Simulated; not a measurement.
# Stretching the Si chain started as a zigzag

Aim: how do moment and conductance of the Si chain started as a zigzag follow its length?

Main program and level: unnamed code; DFT PBE, plane waves, PAW; relaxation of a chain's period, in the first sound run; inputs show where later runs differ.

This is a report of a sequence of runs, with most program output left out.

In doubt: warnings of the run leave room for a lower electronic state (step 3), so energies may not be the lowest and differences between runs may mislead.

### 1. The starting structure

The cell holds 2 atoms: 2 Si. Its edges and angles: a = 9.000 Å, b = 7.500 Å, c = 3.724 Å, α = 90.0°, β = 90.0°, γ = 90.0°. Vacuum lies along a and b. The structure's axis is c.

### 2. Relaxation of atoms and period

Band widths follow the bond lengths, so the chain is relaxed first. The atoms and the third cell vector are free; the box across stays fixed as vacuum. Moments are seeded so that a magnetic state can form if it lies lower. A Fermi-Dirac smearing is set since the result may be a metal. The pressure printed is a third of the stress's trace over the whole box, vacuum included; only the stress along the axis is relaxed.

File input.yaml:

```yaml
crystal:
  lattice:
    - [9.0, 0.0, 0.0]
    - [0.0, 7.5, 0.0]
    - [0.0, 0.0, 3.7242729467]
  atoms:
    - { symbol: Si, position: [0.444993582, 0.5, 0.0], spin: 0.3 }
    - { symbol: Si, position: [0.555006418, 0.5, 0.5], spin: 0.3 }
magnetization:
  spin_polarized: true
kpoints:
  mp_grid: { grid: [1, 1, 22] }
scf:
  occupations: { method: fermi_dirac, width: 0.05 }
hamiltonian:
  xc: pbe
relax:
  cell: { fix: [a, b, alpha, beta, gamma] }
  max_steps: 60
```

Launch:

```sh
$ dft run input.yaml --threads 4 --pin off --max-ram 8192MiB --backend cpu --events-out ev --progress --plain --runs-dir out
```

It took 6.7 s on 4 threads of Arm Neoverse V1, shared host; peak memory 0.46 GiB.

The steps of the relaxation:

| step | energy less that of the first step (eV) | largest force component (eV/Å) | pressure (GPa) | volume (Å³) |
| --- | --- | --- | --- | --- |
| 1 | 0.0000 | 1.6261 | 1.45 | 251.39 |
| 2 | -0.1561 | 0.5012 | 0.50 | 254.43 |
| 3 | -0.1756 | 0.0832 | 0.16 | 255.68 |
| 4 | -0.1765 | 0.0055 | 0.07 | 256.54 |
| 5* | -0.1767 | 0.0055 | 0.08 | 256.54 |

Relaxation steps marked * repeat the geometry before them on a plane-wave basis chosen anew for their cell, so energy and pressure can jump there.

The run keeps the 8 symmetry operations that it works with, so distortions that break them were not tested.

| cell as run | before | after | change |
| --- | --- | --- | --- |
| c (Å) | 3.724 | 3.801 | +2.0 % |

The atoms that moved most (Å, along periodic axes as changes of fractional coordinates times the final cell, across vacuum about the mean position):

| atom | dx | dy | dz | length |
| --- | --- | --- | --- | --- |
| Si1 | -0.085 | 0.000 | 0.000 | 0.085 |
| Si2 | 0.085 | 0.000 | 0.000 | 0.085 |

The relaxed structure:

```
Si
1.0
     9.00000    0.00000    0.00000
     0.00000    7.50000    0.00000
     0.00000    0.00000    3.80056
Si
2
Cartesian
  3.9198 3.7500 0.0000
  5.0802 3.7500 1.9003
```

This step gave:

- energy at zero smearing: -1268.4646 eV
- cell length along the wire: 3.801 Å

The cell's length comes to 3.801 Å with no moment.

### 3. Strain along the wire, period over the relaxed period 0.88, k-mesh 1×1×24

This step: DFT PBE, plane waves, PAW; relaxation at a fixed period.

The period is set to 0.88 times the relaxed one and the atoms relax within it: the two rows can move towards or away from each other, so bond angles take up part of the strain.

The cell differs from the one that the last finished run ended in (c 3.801 → 3.344 Å).

input.yaml, the sections that differ from step 2:

```yaml
crystal:
  lattice:
    - [9.0, 0.0, 0.0]
    - [0.0, 7.5, 0.0]
    - [0.0, 0.0, 3.3444962404]
  atoms:
    - { symbol: Si, position: [0.435532366, 0.5, 0.0], spin: 0.3 }
    - { symbol: Si, position: [0.564467634, 0.5, 0.5], spin: 0.3 }
kpoints:
  mp_grid: { grid: [1, 1, 24] }
relax:
  max_steps: 40
# magnetization, scf, hamiltonian: as in step 2
```

Run time: 13 s. Hardware: 4 threads; peak memory 0.45 GiB.

Relaxation path:

| step | energy less that of the first step (eV) | largest force component (eV/Å) |
| --- | --- | --- |
| 1 | 0.0000 | 2.8431 |
| 2 | -0.3238 | 0.6028 |
| 3 | -0.3524 | 0.3709 |
| 4 | -0.3596 | 0.1578 |
| 5 | -0.3640 | 0.0827 |
| 6 | -0.3635 | 0.1332 |
| 7 | -0.3645 | 0.0160 |
| 8 | -0.3645 | 0.0017 |

Relaxation step 6 was tried and not accepted.

Forces are held to the 8 operations that the run works with; a distortion that breaks them can't arise in this run.

The atoms that moved most (Å):

| atom | dx | dy | dz | length |
| --- | --- | --- | --- | --- |
| Si1 | -0.161 | 0.000 | 0.000 | 0.161 |
| Si2 | 0.161 | 0.000 | 0.000 | 0.161 |

Final coordinates:

```xyz
2
Lattice="9.0000 0.0000 0.0000 0.0000 7.5000 0.0000 0.0000 0.0000 3.3445" Properties=species:S:1:pos:R:3
Si    3.7593    3.7500    0.0000
Si    5.2407    3.7500    1.6722
```

Numbers from this step:

```yaml
energy_at_zero_smearing: -1268.0642 eV
```

The relaxation ends 182 meV an atom lower, with a largest force component of 0.0017 eV/Å. No moment survives the cycle: this start ends non-magnetic.

### 4. At a set period, period over the relaxed period 0.88, k-mesh 1×1×24

This step: DFT PBE, plane waves, PAW; channels and complex bands of a perfect chain.

The period is set to 0.88 times the relaxed one: the two rows can move towards or away from each other, so bond angles take up part of the strain.

input.yaml, the sections that differ from step 3:

```yaml
crystal:
  lattice:
    - [9.0, 0.0, 0.0]
    - [0.0, 7.5, 0.0]
    - [0.0, 0.0, 3.3444962404]
  atoms:
    - { symbol: Si, position: [0.4176978076, 0.5, 0.0], spin: 0.3 }
    - { symbol: Si, position: [0.5823021924, 0.5, 0.5], spin: 0.3 }
output:
  transmission:
    e_range: [-2, 2]
    de: 0.035
    kmesh: [1, 1]
    reduced_basis: true
    leads: [[0, 0]]
  stress: true
# magnetization, kpoints, scf, hamiltonian: as in step 3
# relax: removed
```

Wall time 51 s (4 threads); peak memory 0.6 GiB.

Numbers from this step:

```yaml
energy_at_zero_smearing: -1268.0643 eV
total_moment: 0.04975 μB
absolute_moment: 0.05186 μB
channels_at_the_energy_nearest_the_fermi_level_spin_up: 3
channels_at_the_energy_nearest_the_fermi_level_spin_down: 3
conductance_of_the_lead_as_this_run_defines_it: 3.104 G₀
band_gap: 0 eV
```

Open channels of the lead against energy, zero at the Fermi level:

| energy (eV) | spin up | spin down |
| --- | --- | --- |
| -2.00 | 2 | 2 |
| -1.90 | 2 | 2 |
| -1.79 | 3 | 3 |
| -1.69 | 3 | 3 |
| -1.58 | 3 | 3 |
| -1.48 | 3 | 3 |
| -1.37 | 3 | 3 |
| -1.23 | 3 | 3 |
| -1.12 | 3 | 3 |
| -1.02 | 3 | 3 |
| -0.92 | 3 | 3 |
| -0.81 | 3 | 3 |
| -0.70 | 3 | 3 |
| -0.60 | 3 | 3 |
| -0.49 | 3 | 3 |
| -0.39 | 3 | 3 |
| -0.28 | 3 | 3 |
| -0.18 | 3 | 3 |
| -0.07 | 3 | 3 |
| -0.01 | 3 | 3 |
| 0.07 | 4 | 3 |
| 0.17 | 4 | 4 |
| 0.28 | 2 | 4 |
| 0.38 | 2 | 2 |
| 0.48 | 2 | 2 |
| 0.59 | 1 | 1 |
| 0.69 | 1 | 1 |
| 0.80 | 1 | 1 |
| 0.91 | 1 | 1 |
| 1.01 | 1 | 1 |
| 1.11 | 1 | 1 |
| 1.22 | 1 | 1 |
| 1.36 | 1 | 1 |
| 1.47 | 1 | 1 |
| 1.57 | 1 | 1 |
| 1.68 | 1 | 1 |
| 1.78 | 1 | 1 |
| 1.89 | 1 | 1 |
| 1.99 | 1 | 1 |

At the computed energy nearest the Fermi level there are 3 spin-up and 3 spin-down channels, and the thermal average gives 3.10 G₀.

### 5. Strain along the wire, period over the relaxed period 0.92, k-mesh 1×1×23

This step: DFT PBE, plane waves, PAW; relaxation at a fixed period.

The period is set to 0.92 times the relaxed one and the atoms relax within it: the two rows can move towards or away from each other, so bond angles take up part of the strain.

The cell differs from the one that the last finished run ended in (c 3.344 → 3.497 Å).

input.yaml, the sections that differ from step 4:

```yaml
crystal:
  lattice:
    - [9.0, 0.0, 0.0]
    - [0.0, 7.5, 0.0]
    - [0.0, 0.0, 3.4965187968]
  atoms:
    - { symbol: Si, position: [0.435532366, 0.5, 0.0], spin: 0.3 }
    - { symbol: Si, position: [0.564467634, 0.5, 0.5], spin: 0.3 }
kpoints:
  mp_grid: { grid: [1, 1, 23] }
relax:
  max_steps: 40
# magnetization, scf, hamiltonian: as in step 4
# output: removed
```

Run time: 5.4 s. Hardware: 4 threads; peak memory 0.44 GiB; 19 s of CPU time.

Relaxation path:

| step | energy less that of the first step (eV) | largest force component (eV/Å) |
| --- | --- | --- |
| 1 | 0.0000 | 1.5985 |
| 2 | -0.1031 | 0.2955 |
| 3 | -0.1072 | 0.0427 |
| 4 | -0.1073 | 0.0097 |
| 5 | -0.1073 | 0.0097 |

The run keeps the 8 symmetry operations that it works with, so distortions that break them were not tested.

The atoms that moved most (Å):

| atom | dx | dy | dz | length |
| --- | --- | --- | --- | --- |
| Si1 | -0.070 | 0.000 | 0.000 | 0.070 |
| Si2 | 0.070 | 0.000 | 0.000 | 0.070 |

The relaxed structure:

```
Si
1.0
     9.00000    0.00000    0.00000
     0.00000    7.50000    0.00000
     0.00000    0.00000    3.49652
Si
2
Direct
  0.42773 0.50000 0.00000
  0.57227 0.50000 0.50000
```

The relaxation ends 54 meV an atom lower, with a largest force component of 0.0097 eV/Å. The starting moments have collapsed: the run ends non-magnetic.

### 6. At a set period, period over the relaxed period 0.92, k-mesh 1×1×23

This step: DFT PBE, plane waves, PAW; channels and complex bands of a perfect chain.

The period is set to 0.92 times the relaxed one: the two rows can move towards or away from each other, so bond angles take up part of the strain.

input.yaml, the sections that differ from step 5:

```yaml
crystal:
  lattice:
    - [9.0, 0.0, 0.0]
    - [0.0, 7.5, 0.0]
    - [0.0, 0.0, 3.4965187968]
  atoms:
    - { symbol: Si, position: [0.427728216, 0.5, 0.0], spin: 0.3 }
    - { symbol: Si, position: [0.572271784, 0.5, 0.5], spin: 0.3 }
output:
  transmission:
    e_range: [-2, 2]
    de: 0.035
    kmesh: [1, 1]
    reduced_basis: true
    leads: [[0, 0]]
  stress: true
# magnetization, kpoints, scf, hamiltonian: as in step 5
# relax: removed
```

Elapsed: 47 s, on 4 threads; peak memory 0.63 GiB; 2.7 min of CPU time.

At the computed energy nearest the Fermi level there are 2 spin-up and 2 spin-down channels, and the thermal average gives 2.00 G₀.

Between step 4 and this run (period over the relaxed period 0.92 and k-mesh 1×1×23) the value for the conductance of the lead as this run defines it moves from 3.10 G₀ to 2.00 G₀ (-36 %).

### 7. At a strained period, period over the relaxed period 0.96, k-mesh 1×1×22

This step: DFT PBE, plane waves, PAW; relaxation at a fixed period.

The period is set to 0.96 times the relaxed one and the atoms relax within it: the two rows can move towards or away from each other, so bond angles take up part of the strain.

The cell differs from the one that the last finished run ended in (c 3.497 → 3.649 Å).

input.yaml, the sections that differ from step 6:

```yaml
crystal:
  lattice:
    - [9.0, 0.0, 0.0]
    - [0.0, 7.5, 0.0]
    - [0.0, 0.0, 3.6485413532]
  atoms:
    - { symbol: Si, position: [0.435532366, 0.5, 0.0], spin: 0.3 }
    - { symbol: Si, position: [0.564467634, 0.5, 0.5], spin: 0.3 }
kpoints:
  mp_grid: { grid: [1, 1, 22] }
relax:
  max_steps: 40
# magnetization, scf, hamiltonian: as in step 6
# output: removed
```

Wall time 4.2 s (4 threads); peak memory 0.45 GiB.

Step by step:

| step | energy less that of the first step (eV) | largest force component (eV/Å) |
| --- | --- | --- |
| 1 | 0.0000 | 0.6172 |
| 2 | -0.0201 | 0.2421 |
| 3 | -0.0237 | 0.0061 |
| 4 | -0.0237 | 0.0061 |

Forces are held to the 8 operations that the run works with; a distortion that breaks them can't arise in this run.

The atoms that moved most (Å):

| atom | dx | dy | dz | length |
| --- | --- | --- | --- | --- |
| Si1 | -0.038 | 0.000 | 0.000 | 0.038 |
| Si2 | 0.038 | 0.000 | 0.000 | 0.038 |

The relaxed structure:

```cif
data_structure
_symmetry_space_group_name_H-M 'P 1'
_symmetry_Int_Tables_number 1
_cell_length_a 9.0000
_cell_length_b 7.5000
_cell_length_c 3.6485
_cell_angle_alpha 90.000
_cell_angle_beta 90.000
_cell_angle_gamma 90.000
_cell_volume 246.28
loop_
_atom_site_label
_atom_site_type_symbol
_atom_site_fract_x
_atom_site_fract_y
_atom_site_fract_z
_atom_site_occupancy
Si1 Si 0.43126 0.50000 0.00000 1
Si2 Si 0.56874 0.50000 0.50000 1
```

The relaxation ends 12 meV an atom lower, with a largest force component of 0.0061 eV/Å. The starting moments have collapsed: the run ends non-magnetic.

### 8. At a set period, period over the relaxed period 0.96, k-mesh 1×1×22

This step: DFT PBE, plane waves, PAW; channels and complex bands of a perfect chain.

The period is set to 0.96 times the relaxed one: the two rows can move towards or away from each other, so bond angles take up part of the strain.

input.yaml, the sections that differ from step 7:

```yaml
crystal:
  lattice:
    - [9.0, 0.0, 0.0]
    - [0.0, 7.5, 0.0]
    - [0.0, 0.0, 3.6485413532]
  atoms:
    - { symbol: Si, position: [0.431256685, 0.5, 0.0], spin: 0.3 }
    - { symbol: Si, position: [0.568743315, 0.5, 0.5], spin: 0.3 }
output:
  transmission:
    e_range: [-2, 2]
    de: 0.035
    kmesh: [1, 1]
    reduced_basis: true
    leads: [[0, 0]]
  stress: true
# magnetization, kpoints, scf, hamiltonian: as in step 7
# relax: removed
```

Run time: 39 s. Hardware: 4 threads; peak memory 0.56 GiB; 2.3 min of CPU time.

At the computed energy nearest the Fermi level there are 2 spin-up and 2 spin-down channels, and the thermal average gives 2.00 G₀.

For the conductance of the lead as this run defines it, step 4 gave 3.10 G₀; this run, with period over the relaxed period 0.96 and k-mesh 1×1×22, gives 2.00 G₀ (-36 %).

### 9. At a strained period, period over the relaxed period 1, k-mesh 1×1×22

This step: DFT PBE, plane waves, PAW; relaxation at a fixed period.

The period is set to 1.0 times the relaxed one and the atoms relax within it, as the point of reference.

input.yaml, the sections that differ from step 8:

```yaml
crystal:
  lattice:
    - [9.0, 0.0, 0.0]
    - [0.0, 7.5, 0.0]
    - [0.0, 0.0, 3.8005639096]
  atoms:
    - { symbol: Si, position: [0.435532366, 0.5, 0.0], spin: 0.3 }
    - { symbol: Si, position: [0.564467634, 0.5, 0.5], spin: 0.3 }
relax:
  max_steps: 40
# magnetization, kpoints, scf, hamiltonian: as in step 8
# output: removed
```

Wall time 2.3 s (4 threads); peak memory 0.46 GiB.

Hardly anything moved in the relaxation; the energy changed by under 0.2 meV an atom.

### 10. At a set period, period over the relaxed period 1, k-mesh 1×1×22

This step: DFT PBE, plane waves, PAW; channels and complex bands of a perfect chain.

The period is set to 1.0 times the relaxed one, as the point of reference.

input.yaml: that of step 9 with these lines changed.

```diff
@@ -16,3 +16,9 @@
   xc: pbe
-relax:
-  max_steps: 40
+output:
+  transmission:
+    e_range: [-2, 2]
+    de: 0.035
+    kmesh: [1, 1]
+    reduced_basis: true
+    leads: [[0, 0]]
+  stress: true
```

It took 42 s on 4 threads; peak memory 0.67 GiB.

The open channels of the lead by energy, zero at the Fermi level:

| energy (eV) | spin up | spin down |
| --- | --- | --- |
| -2.00 | 2 | 2 |
| -1.90 | 2 | 2 |
| -1.79 | 2 | 2 |
| -1.69 | 2 | 2 |
| -1.58 | 2 | 2 |
| -1.48 | 2 | 2 |
| -1.37 | 2 | 2 |
| -1.23 | 2 | 2 |
| -1.12 | 2 | 2 |
| -1.02 | 2 | 2 |
| -0.92 | 2 | 2 |
| -0.81 | 2 | 2 |
| -0.70 | 2 | 2 |
| -0.60 | 2 | 2 |
| -0.49 | 2 | 2 |
| -0.39 | 2 | 2 |
| -0.28 | 2 | 2 |
| -0.18 | 2 | 2 |
| -0.07 | 2 | 2 |
| -0.01 | 2 | 2 |
| 0.07 | 2 | 2 |
| 0.17 | 2 | 2 |
| 0.28 | 2 | 2 |
| 0.38 | 2 | 2 |
| 0.48 | 2 | 2 |
| 0.59 | 2 | 2 |
| 0.69 | 2 | 2 |
| 0.80 | 2 | 2 |
| 0.91 | 2 | 2 |
| 1.01 | 2 | 2 |
| 1.11 | 2 | 2 |
| 1.22 | 2 | 2 |
| 1.36 | 1 | 1 |
| 1.47 | 1 | 1 |
| 1.57 | 1 | 1 |
| 1.68 | 1 | 1 |
| 1.78 | 1 | 1 |
| 1.89 | 1 | 1 |
| 1.99 | 1 | 1 |

At the computed energy nearest the Fermi level there are 2 spin-up and 2 spin-down channels, and the thermal average gives 2.00 G₀.

### 11. At a strained period, period over the relaxed period 1.04, k-mesh 1×1×21

This step: DFT PBE, plane waves, PAW; relaxation at a fixed period.

The period is set to 1.04 times the relaxed one and the atoms relax within it: the two rows can move towards or away from each other, so bond angles take up part of the strain.

The cell differs from the one that the last finished run ended in (c 3.801 → 3.953 Å).

input.yaml, the sections that differ from step 10:

```yaml
crystal:
  lattice:
    - [9.0, 0.0, 0.0]
    - [0.0, 7.5, 0.0]
    - [0.0, 0.0, 3.952586466]
  atoms:
    - { symbol: Si, position: [0.435532366, 0.5, 0.0], spin: 0.3 }
    - { symbol: Si, position: [0.564467634, 0.5, 0.5], spin: 0.3 }
kpoints:
  mp_grid: { grid: [1, 1, 21] }
relax:
  max_steps: 40
# magnetization, scf, hamiltonian: as in step 10
# output: removed
```

Run time: 4.2 s. Hardware: 4 threads; peak memory 0.46 GiB; 16 s of CPU time.

The relaxation ends 6.3 meV an atom lower, with a largest force component of 0.0057 eV/Å.

### 12. The chain at a fixed length, period over the relaxed period 1.04, k-mesh 1×1×21

This step: DFT PBE, plane waves, PAW; channels and complex bands of a perfect chain.

The period is set to 1.04 times the relaxed one: the two rows can move towards or away from each other, so bond angles take up part of the strain.

input.yaml, the sections that differ from step 11:

```yaml
crystal:
  lattice:
    - [9.0, 0.0, 0.0]
    - [0.0, 7.5, 0.0]
    - [0.0, 0.0, 3.952586466]
  atoms:
    - { symbol: Si, position: [0.4389336719, 0.5, 0.0], spin: 0.3 }
    - { symbol: Si, position: [0.5610663281, 0.5, 0.5], spin: 0.3 }
output:
  transmission:
    e_range: [-2, 2]
    de: 0.035
    kmesh: [1, 1]
    reduced_basis: true
    leads: [[0, 0]]
  stress: true
# magnetization, kpoints, scf, hamiltonian: as in step 11
# relax: removed
```

It took 34 s on 4 threads; peak memory 0.51 GiB.

At the computed energy nearest the Fermi level there are 2 spin-up and 2 spin-down channels, and the thermal average gives 2.00 G₀. The change of length costs 0.036 eV a cell and leaves no moment.

Between step 4 and this run (period over the relaxed period 1.04 and k-mesh 1×1×21) the value for the conductance of the lead as this run defines it moves from 3.10 G₀ to 2.00 G₀ (-36 %).

### 13. At a strained period, period over the relaxed period 1.08, k-mesh 1×1×20

This step: DFT PBE, plane waves, PAW; relaxation at a fixed period.

The period is set to 1.08 times the relaxed one and the atoms relax within it: the two rows can move towards or away from each other, so bond angles take up part of the strain.

The cell differs from the one that the last finished run ended in (c 3.953 → 4.105 Å).

input.yaml, the sections that differ from step 12:

```yaml
crystal:
  lattice:
    - [9.0, 0.0, 0.0]
    - [0.0, 7.5, 0.0]
    - [0.0, 0.0, 4.1046090223]
  atoms:
    - { symbol: Si, position: [0.435532366, 0.5, 0.0], spin: 0.3 }
    - { symbol: Si, position: [0.564467634, 0.5, 0.5], spin: 0.3 }
kpoints:
  mp_grid: { grid: [1, 1, 20] }
relax:
  max_steps: 40
# magnetization, scf, hamiltonian: as in step 12
# output: removed
```

Run time: 5.4 s. Hardware: 4 threads; peak memory 0.47 GiB; 20 s of CPU time.

The relaxation ends 22 meV an atom lower, with a largest force component of 1.0e-4 eV/Å.

(Continued in part 2 of 2.)

[Logs are printed without paths, hosts, clocks, repeated set-up lines and the standing remarks that a program may print on its own settings, such as how far it seeks lower states.]

[Hosts, paths, dates, database ids (printed as entryN), source tags and the programs' standing remarks are cut or masked in the printed files.]
